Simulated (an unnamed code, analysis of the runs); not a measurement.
# Scatterers in a linear C chain, part 4 of 5

Wanted: T(E), conductance and thermopower of the chain with each of a few defects.

unnamed code; DFT RPBE, plane waves, PAW; relaxation of a chain's period (the session's first sound run).

So far, transmission at the energy nearest the Fermi level, one spin: step 5 (the open system, 18 atoms, defect HH set into the chain) 0.0267; step 8 (the open system, 17 atoms, defect Li placed at the side, top site) 1.99.

## 10. Relaxation of the scattering region, 16 atoms, defect two C replaced by Sn, 3 periods apart

This step: DFT RPBE, plane waves, PAW; relaxation of a junction in a chain, ends held (unnamed code).

System of this step: linear C chain, two C replaced by Sn, 3 periods apart. The cell holds 16 atoms: 14 C and 2 Sn. Its edges and angles: a = 7.500 Å, b = 7.500 Å, c = 22.856 Å, α = 90.0°, β = 90.0°, γ = 90.0°. Regions: held atoms, 8 atoms (8 C); free atoms, 8 atoms (6 C and 2 Sn). Vacuum lies along a and b. The structure's axis is c.

8 atoms at the defect are free to relax, while 8 stay where the perfect chain has them, so that the ends still repeat as a lead.

Input file input.yaml:

```yaml
crystal:
  lattice:
    - [7.5, 0.0, 0.0]
    - [0.0, 7.5, 0.0]
    - [0.0, 0.0, 22.8556434259]
  atoms:
    - { symbol: C, position: [0.5, 0.5, 0.0] }
    - { symbol: C, position: [0.5, 0.5, 0.056298031] }
    - { symbol: C, position: [0.5, 0.5, 0.112596061] }
    - { symbol: C, position: [0.5, 0.5, 0.168894092] }
    - { symbol: C, position: [0.5, 0.5, 0.225192123] }
    - { symbol: C, position: [0.5, 0.5, 0.281490153] }
    - { symbol: C, position: [0.5, 0.5, 0.337788184] }
    - { symbol: Sn, position: [0.5, 0.5, 0.418894092] }
    - { symbol: C, position: [0.5, 0.5, 0.5] }
    - { symbol: C, position: [0.5, 0.5, 0.556298031] }
    - { symbol: Sn, position: [0.5, 0.5, 0.637403939] }
    - { symbol: C, position: [0.5, 0.5, 0.718509847] }
    - { symbol: C, position: [0.5, 0.5, 0.774807877] }
    - { symbol: C, position: [0.5, 0.5, 0.831105908] }
    - { symbol: C, position: [0.5, 0.5, 0.887403939] }
    - { symbol: C, position: [0.5, 0.5, 0.943701969] }
kpoints:
  mp_grid: { grid: [1, 1, 3] }
scf:
  occupations: { method: fermi_dirac, width: 0.05 }
hamiltonian:
  xc: rpbe
relax:
  constraints: [{ sites: [0, 1, 2, 3, 12, 13, 14, 15] }]
  f_tol: 0.03
  max_steps: 40
```

Run with:

```console
$ dft run input.yaml --threads 4 --pin off --max-ram 8192MiB --backend cpu --events-out ev --progress --plain --runs-dir out
```

Numbers of over 12 decimals in the logs are rounded to 6 here.

The log of the run:

```text
Warning: crystal.symmetry: narrowed to the stabiliser of the relax constraints — unitary ops 16 → 8; lowered at sites 4, 5, 12, 13 (the operations that carried what is held of a site onto what its image site leaves free; the constrained walk keeps no symmetry that its constraints do not admit)
[...]
Crystal: 16 atoms, lattice volume = 1285.630 Å³
Basis set: ecut = 420 eV, 25157 PW (Γ), exchange–correlation on 108×108×320 points (8 copies of the dense FFT grid, shifted against one another)
Bands: 58, of which v1, the nominal top of the filled ones, is band 42 counted from 1 (41 counted from 0)
Symmetry: 8 space group operations
k-points: 2 of 3 (time reversal used)
[...]
SCF iter   1: F=—  HF=-15575.761908 eV  |F-HF|=—  |Δ(HF+E_count)|=         —  Δρ=5.29e-3  dr2=1.69e0  ethr=1.77e-3  ⟨swp⟩=10.5  Hψ=717  notcnv=0  defer=7
[...]
SCF iter   8: F=-15575.612403 eV  HF=-15575.612409 eV  |F-HF|=6.04e-6  |Δ(HF+E_count)|=   7.32e-6  Δρ=1.87e-5  dr2=1.23e-5  ethr=2.68e-8  ⟨swp⟩=4.5  Hψ=375  notcnv=0
SCF 1 converged in 8 iterations: F = -15575.612403 eV  dr2 = 1.23e-5
[...]
relax step   1: F+E_penalty+E_count = -15575.61240302 eV  Δ(F+E_penalty+E_count) = +0.000e0 eV  max|allowed force component| = 3.046e0 eV/Å  Δτ_max = 0.0000 Å  (8 SCF iters, dr2 threshold 2.25e-5 eV, accepted)
[...]
SCF iter   6: F=-15575.733946 eV  HF=-15575.733969 eV  |F-HF|=2.26e-5  |Δ(HF+E_count)|=   1.92e-5  Δρ=2.52e-5  dr2=3.94e-5  ethr=1.19e-7  ⟨swp⟩=3.0  Hψ=435  notcnv=0
SCF 2 converged in 6 iterations: F = -15575.733946 eV  dr2 = 3.94e-5
[...]
relax step   2: F+E_penalty+E_count = -15575.73394647 eV  Δ(F+E_penalty+E_count) = -1.215e-1 eV  max|allowed force component| = 7.551e-1 eV/Å  Δτ_max = 0.0395 Å  (6 SCF iters, dr2 threshold 1.00e-4 eV, accepted)
SCF iter   1: F=—  HF=-15575.742507 eV  |F-HF|=—  |Δ(HF+E_count)|=         —  Δρ=6.22e-4  dr2=6.08e-3  ethr=4.27e-5  ⟨swp⟩=4.5  Hψ=270  notcnv=0  defer=10
[...]
SCF iter   5: F=-15575.740490 eV  HF=-15575.740492 eV  |F-HF|=1.97e-6  |Δ(HF+E_count)|=   1.19e-5  Δρ=1.29e-5  dr2=6.43e-6  ethr=4.24e-8  ⟨swp⟩=3.5  Hψ=402  notcnv=0
SCF 3 converged in 5 iterations: F = -15575.740490 eV  dr2 = 6.43e-6
relax step   3: F+E_penalty+E_count = -15575.74048967 eV  Δ(F+E_penalty+E_count) = -6.543e-3 eV  max|allowed force component| = 8.966e-2 eV/Å  Δτ_max = 0.0061 Å  (5 SCF iters, dr2 threshold 3.56e-5 eV, accepted)
SCF iter   1: F=—  HF=-15575.740821 eV  |F-HF|=—  |Δ(HF+E_count)|=         —  Δρ=8.16e-5  dr2=1.16e-4  ethr=1.46e-6  ⟨swp⟩=4.0  Hψ=226  notcnv=0  defer=10
[...]
SCF iter   6: F=-15575.740557 eV  HF=-15575.740557 eV  |F-HF|=3.29e-8  |Δ(HF+E_count)|=   3.81e-9  Δρ=8.96e-7  dr2=4.44e-8  ethr=1.19e-10  ⟨swp⟩=5.0  Hψ=357  notcnv=0
SCF 4 converged in 6 iterations: F = -15575.740557 eV  dr2 = 4.44e-8
relax step   4: F+E_penalty+E_count = -15575.74055656 eV  Δ(F+E_penalty+E_count) = -6.689e-5 eV  max|allowed force component| = 1.411e-2 eV/Å  Δτ_max = 0.0010 Å  (6 SCF iters, accepted)
SCF converged after 6 iterations
Free energy (F): -15575.740557 eV
[...]
Internal energy: -15575.648139 eV  (E = F + TS)
E sigma→0 (E₀):  -15575.694348 eV
Entropy (-TS):   -0.092417 eV (-5.776 meV/atom)
Fermi energy:    -2.812411 eV
[...]
--- Forces (eV/Å), atoms counted from 1 ---
  atom   1  C      0.00000000     0.00000000    -0.48268620
  atom   2  C     -0.00000000     0.00000000     0.53110893
  atom   3  C      0.00000000     0.00000000    -0.71812561
  atom   4  C      0.00000000     0.00000000    -0.59946251
  atom   5  C      0.00000000     0.00000000    -0.01359617
  atom   6  C     -0.00000000     0.00000000     0.01411031
  atom   7  C      0.00000000     0.00000000    -0.00682400
  atom   8  Sn     0.00000000     0.00000000     0.01383621
  atom   9  C     -0.00000000     0.00000000    -0.00636935
  atom  10  C      0.00000000     0.00000000     0.00568801
  atom  11  Sn    -0.00000000     0.00000000    -0.01136222
  atom  12  C      0.00000000     0.00000000     0.00564752
  atom  13  C      0.00000000     0.00000000     0.25975955
  atom  14  C      0.00000000     0.00000000     1.15055685
  atom  15  C     -0.00000000     0.00000000    -0.67440318
  atom  16  C      0.00000000     0.00000000     0.53211061
  max |Σ_I F_I| component: 1.13e-5 eV/Å
--- Relaxed structure (4 steps of the walk, 4 accepted, 0 SCFs on fresh bases) ---
  F+E_penalty+E_count = -15575.74055656 eV   max|allowed force component| = 1.411e-2 eV/Å
  atoms:
    - { symbol: C, position: [0.5, 0.5, -1.2499999212794985e-10] }
    - { symbol: C, position: [0.5, 0.5, 0.056298] }
    - { symbol: C, position: [0.5, 0.5, 0.112596] }
    - { symbol: C, position: [0.5, 0.5, 0.168894] }
    - { symbol: C, position: [0.5, 0.5, 0.224300] }
    - { symbol: C, position: [0.5, 0.5, 0.280513] }
    - { symbol: C, position: [0.5, 0.5, 0.335752] }
    - { symbol: Sn, position: [0.5, 0.5, 0.417590] }
    - { symbol: C, position: [0.5, 0.5, 0.500217] }
    - { symbol: C, position: [0.5, 0.5, 0.555094] }
    - { symbol: Sn, position: [0.5, 0.5, 0.637726] }
    - { symbol: C, position: [0.5, 0.5, 0.719529] }
    - { symbol: C, position: [0.5, 0.5, 0.774808] }
    - { symbol: C, position: [0.5, 0.5, 0.831106] }
    - { symbol: C, position: [0.5, 0.5, 0.887404] }
    - { symbol: C, position: [0.5, 0.5, 0.943702] }
```

Run time: 12 s. Hardware: 4 threads of AMD EPYC 9R14 (Zen 4), shared host; peak memory 1.2 GiB; 39 s of CPU time.

Step by step:

```tsv
step	energy less that of the first step (eV)	largest force component (eV/Å)
1	0.0000	3.0456
2	-0.1215	0.7551
3	-0.1281	0.0897
4	-0.1282	0.0141
```

The atoms that moved most (Å):

```tsv
atom	dx	dy	dz	length
C7	0.000	0.000	-0.047	0.047
Sn8	0.000	0.000	-0.030	0.030
C10	0.000	0.000	-0.028	0.028
C12	0.000	0.000	0.023	0.023
C6	0.000	0.000	-0.022	0.022
C5	0.000	0.000	-0.020	0.020
Sn11	0.000	0.000	0.007	0.007
```

Final coordinates:

```cif
data_structure
_symmetry_space_group_name_H-M 'P 1'
_symmetry_Int_Tables_number 1
_cell_length_a 7.5000
_cell_length_b 7.5000
_cell_length_c 22.8556
_cell_angle_alpha 90.000
_cell_angle_beta 90.000
_cell_angle_gamma 90.000
_cell_volume 1285.63
loop_
_atom_site_label
_atom_site_type_symbol
_atom_site_fract_x
_atom_site_fract_y
_atom_site_fract_z
_atom_site_occupancy
C1 C 0.50000 0.50000 0.00000 1
C2 C 0.50000 0.50000 0.05630 1
C3 C 0.50000 0.50000 0.11260 1
C4 C 0.50000 0.50000 0.16889 1
C5 C 0.50000 0.50000 0.22430 1
C6 C 0.50000 0.50000 0.28051 1
C7 C 0.50000 0.50000 0.33575 1
Sn8 Sn 0.50000 0.50000 0.41759 1
C9 C 0.50000 0.50000 0.50022 1
C10 C 0.50000 0.50000 0.55509 1
Sn11 Sn 0.50000 0.50000 0.63773 1
C12 C 0.50000 0.50000 0.71953 1
C13 C 0.50000 0.50000 0.77481 1
C14 C 0.50000 0.50000 0.83111 1
C15 C 0.50000 0.50000 0.88740 1
C16 C 0.50000 0.50000 0.94370 1
```

This step gave:

```yaml
energy_at_zero_smearing: -15575.6943 eV
```

The largest force component on a free atom ends at 0.014 eV/Å, under the limit of 0.03. The first Sn ends nearest to C at 1.87 Å and C at 1.89 Å.

## 11. Transmission, 16 atoms, defect two C replaced by Sn, 3 periods apart

This step: DFT RPBE, plane waves, PAW; transmission of a junction in a chain (unnamed code).

The transmission is computed for this geometry in the same way.

Input file input.yaml:

```yaml
crystal:
  lattice:
    - [7.5, 0.0, 0.0]
    - [0.0, 7.5, 0.0]
    - [0.0, 0.0, 22.8556434259]
  atoms:
    - { symbol: C, position: [0.5, 0.5, -1.0e-10] }
    - { symbol: C, position: [0.5, 0.5, 0.0562980309] }
    - { symbol: C, position: [0.5, 0.5, 0.1125960614] }
    - { symbol: C, position: [0.5, 0.5, 0.1688940919] }
    - { symbol: C, position: [0.5, 0.5, 0.2242995492] }
    - { symbol: C, position: [0.5, 0.5, 0.2805130317] }
    - { symbol: C, position: [0.5, 0.5, 0.3357518511] }
    - { symbol: Sn, position: [0.5, 0.5, 0.4175896513] }
    - { symbol: C, position: [0.5, 0.5, 0.5002172097] }
    - { symbol: C, position: [0.5, 0.5, 0.5550944983] }
    - { symbol: Sn, position: [0.5, 0.5, 0.6377259108] }
    - { symbol: C, position: [0.5, 0.5, 0.7195293746] }
    - { symbol: C, position: [0.5, 0.5, 0.7748078774] }
    - { symbol: C, position: [0.5, 0.5, 0.8311059079] }
    - { symbol: C, position: [0.5, 0.5, 0.8874039389] }
    - { symbol: C, position: [0.5, 0.5, 0.9437019694] }
kpoints:
  mp_grid: { grid: [1, 1, 6] }
scf:
  occupations: { method: fermi_dirac, width: 0.05 }
hamiltonian:
  xc: rpbe
output:
  transmission:
    e_range: [-2, 2]
    de: 0.035
    kmesh: [1, 1]
    reduced_basis: true
    leads: [[15, 0]]
  dos: { projected: true, e_range: [-4, 3] }
  write_potential: true
  write_density: true
  volumetric_format: npy
```

The log of the run:

```text
[...]
Crystal: 16 atoms, lattice volume = 1285.630 Å³
Basis set: ecut = 420 eV, 25157 PW (Γ)
Bands: 58, of which v1, the nominal top of the filled ones, is band 42 counted from 1 (41 counted from 0)
Symmetry: 8 space group operations
[...]
k-points: 4 of 6 (time reversal used)
[...]
SCF iter   1: F=—  HF=-15576.006326 eV  |F-HF|=—  |Δ(HF+E_count)|=         —  Δρ=6.00e-3  dr2=2.04e0  ethr=1.77e-3  ⟨swp⟩=11.0  Hψ=1456  notcnv=0  defer=10
[...]
SCF iter   8: F=-15575.798415 eV  HF=-15575.798415 eV  |F-HF|=1.09e-7  |Δ(HF+E_count)|=   6.95e-7  Δρ=1.96e-6  dr2=8.82e-8  ethr=1.19e-10  ⟨swp⟩=19.5  Hψ=1569  notcnv=0
SCF 1 converged in 8 iterations: F = -15575.798415 eV  dr2 = 8.82e-8
[...]
transmission: 29 of 174 steps passed
transmission: 58 of 174 steps passed
[...]
transmission: 174 of 174 steps passed
[...]
SCF converged after 8 iterations
Free energy (F): -15575.798415 eV
[...]
Internal energy: -15575.750152 eV  (E = F + TS)
E sigma→0 (E₀):  -15575.774283 eV
Entropy (-TS):   -0.048263 eV (-3.016 meV/atom)
Fermi energy:    -2.811724 eV
[...]
--- Band table (eV) ---
  k-point 0: bands = [... 38 lower, -4.3002, -4.3002, -2.8140, -2.8140, -2.8099, -2.8099, -1.6800, -1.0341, ... 12 higher]
  k-point 1: bands = [... 38 lower, -4.2501, -4.2501, -3.1069, -3.1069, -2.4900, -2.4900, -1.6800, -1.1132, ... 12 higher]
  k-point 2: bands = [... 38 lower, -4.1361, -4.1361, -3.3495, -3.3495, -2.1510, -2.1510, -1.6800, -1.4479, ... 12 higher]
  k-point 3: bands = [... 38 lower, -4.0648, -4.0648, -3.4601, -3.4601, -1.8148, -1.8148, -1.7870, -1.7870, ... 12 higher]
--- Transmission ---
  basis      : 497 plane waves across, 29 finite elements along
  points     : 1, standing for a mesh of 1 x 1
[...]
filled         : 23.0 meV over the level at which it is neutral
    channels       : 2.000000e0 a spin
[...]
junction   : crystal 0 to crystal 0, -0.11 to 21.46 Å
    transmission   : 1.999974e0 a spin
[...]
conductance    : 2.7511e14 S/m² at 300 K (2.7508e14 on every other energy)
[...]
resistance     : 5.1036e-6 Ω µm² beyond half of each lead's own
```

It took 20 s on 4 threads; peak memory 1.6 GiB; 61 s of CPU time.

Numbers from this step:

```yaml
energy_at_zero_smearing: -15575.7743 eV
transmission_at_the_energy_nearest_the_fermi_level_one_spin: 2.000
step_of_the_lead_s_hamiltonian: 38.1 meV
conductance_of_the_junction: 1.997 G₀
```

Table of transmission, one spin by energy, zero at the Fermi level:

```tsv
energy (eV)	transmission, one spin
-2.00	0.0696
-1.90	0.0806
-1.79	0.0947
-1.69	0.113
-1.58	0.136
-1.48	0.167
-1.37	0.206
-1.23	0.280
-1.12	0.357
-1.02	0.458
-0.92	0.590
-0.81	0.759
-0.70	0.965
-0.60	1.20
-0.49	1.45
-0.39	1.67
-0.28	1.84
-0.18	1.95
-0.07	1.99
-0.01	2.00
0.07	1.99
0.17	1.97
0.28	1.95
0.38	1.93
0.48	1.93
0.59	1.93
0.69	1.95
0.80	1.96
0.91	1.98
1.01	2.00
1.11	2.00
1.22	1.98
1.36	1.92
1.47	1.85
1.57	1.76
1.68	1.66
1.78	1.55
1.89	1.44
1.99	1.33
```

The open channels of the lead, one spin stays at 2 for energy from -2 to 1.99 eV.

Projected DOS an atom over height of the atomic layer and energy from the Fermi level. Layers: C C C C C C Sn C C Sn C C C C C C (hydrogen named only where alone); broadened by a Gaussian of 0.15 eV, since few k-points sample the long cell.

Ten even steps from '0' (0.00 states/eV) to '9' (1.75 states/eV), each cell a mean:
```
1101026226201010
1010139339311010
0101025124201011
0101013113101111
1101013113101111
1111113113111111
1111114114111111
1111106226011111
1010105115010101
0000001001000000
1202021001202021
2505044004506042
0102012002102010
0000000000000000
0000000000000000
3042041000402403
4052161001612604
0000000000000000
0000000000000000
0420340110430240
1630450110540361
0100000000000010
```
Columns: height of the atomic layer (Å) from 1.29 to 22.9 (not evenly spaced); rows upwards: energy from the Fermi level (eV) from -3.98 to 1.47.

The conductance is 2.00 G₀, with 2 channels a spin open in the lead. The lead's Hamiltonian steps by 38.1 meV, which the program calls too much for a lead.

## 12. Conductance and thermopower from T(E), 16 atoms

This step: Landauer integrals over the computed T(E), interpolated linearly between its energies (analysis of the runs above).

Numbers from this step:

```
conductance at 300 K, interpolated from T(E) : 1.997 G₀
thermopower at 300 K                         : -0.01403 μV/K
Lorenz number over L0                        : 0.9951
```

T(E) held rigid; rough near sharp steps of T(E). Table of conductance at 300 K by shift of the leads' level:

shift of the leads' level (eV), conductance at 300 K (G₀) and a bar:
```
    -1.65       0.12 
    -1.55       0.14 
    -1.40       0.20 #
    -1.30       0.24 ##
    -1.20       0.30 ###
    -1.10       0.38 ####
    -0.95       0.55 #######
    -0.85       0.69 #########
    -0.75       0.88 ############
    -0.65       1.09 ###############
    -0.50       1.43 #####################
    -0.40       1.65 ########################
    -0.30       1.81 ###########################
    -0.15       1.96 #############################
    -0.05       1.99 ##############################
     0.05       1.99 ##############################
     0.15       1.98 ##############################
     0.30       1.95 #############################
     0.40       1.93 #############################
     0.50       1.93 #############################
     0.65       1.94 #############################
     0.75       1.96 #############################
     0.85       1.97 ##############################
     0.95       1.99 ##############################
     1.10       2.00 ##############################
     1.20       1.98 ##############################
     1.30       1.95 #############################
     1.40       1.90 ############################
     1.55       1.78 ###########################
     1.65       1.69 #########################
```

T(E) held rigid; rough near sharp steps of T(E). The thermopower at 300 K by shift of the leads' level:

```tsv
shift of the leads' level (eV)	thermopower at 300 K (μV/K)
-1.6	-13.5
-1.4	-15.3
-1.2	-16.8
-1.0	-17.7
-0.8	-17.1
-0.6	-14.0
-0.4	-8.59
-0.2	-3.16
0.0	-0.0140
0.2	0.779
0.4	0.342
0.6	-0.345
0.8	-0.670
1.0	-0.294
1.2	0.841
1.4	2.45
1.6	4.00
```

The two levels move by half the bias each and T(E) is held rigid. The current from the zero-bias T(E) by bias:

```tsv
bias (V)	current from the zero-bias T(E) (μA)
0.000	0
0.100	15.5
0.200	30.9
0.300	46.2
0.400	61.4
0.500	76.3
0.600	91.1
0.700	105
0.800	120
0.900	133
1.000	146
1.100	159
1.200	172
1.300	184
1.400	195
1.500	206
1.600	217
1.700	228
1.800	238
1.900	248
2.000	257
```

The thermopower is -0.0140 μV/K. The Lorenz ratio is 1.00, where the Wiedemann-Franz law gives 1. Moving the level by up to 0.1 eV either way gives -1.2 to 0.61 μV/K.

(Continued in part 5 of 5.)

[Logs are printed without paths, hosts, clocks, repeated set-up lines and the standing remarks that a program may print on its own settings, such as how far it seeks lower states.]

[Hosts, paths, dates, database ids (printed as entryN), source tags and the programs' standing remarks are cut or masked in the printed files.]
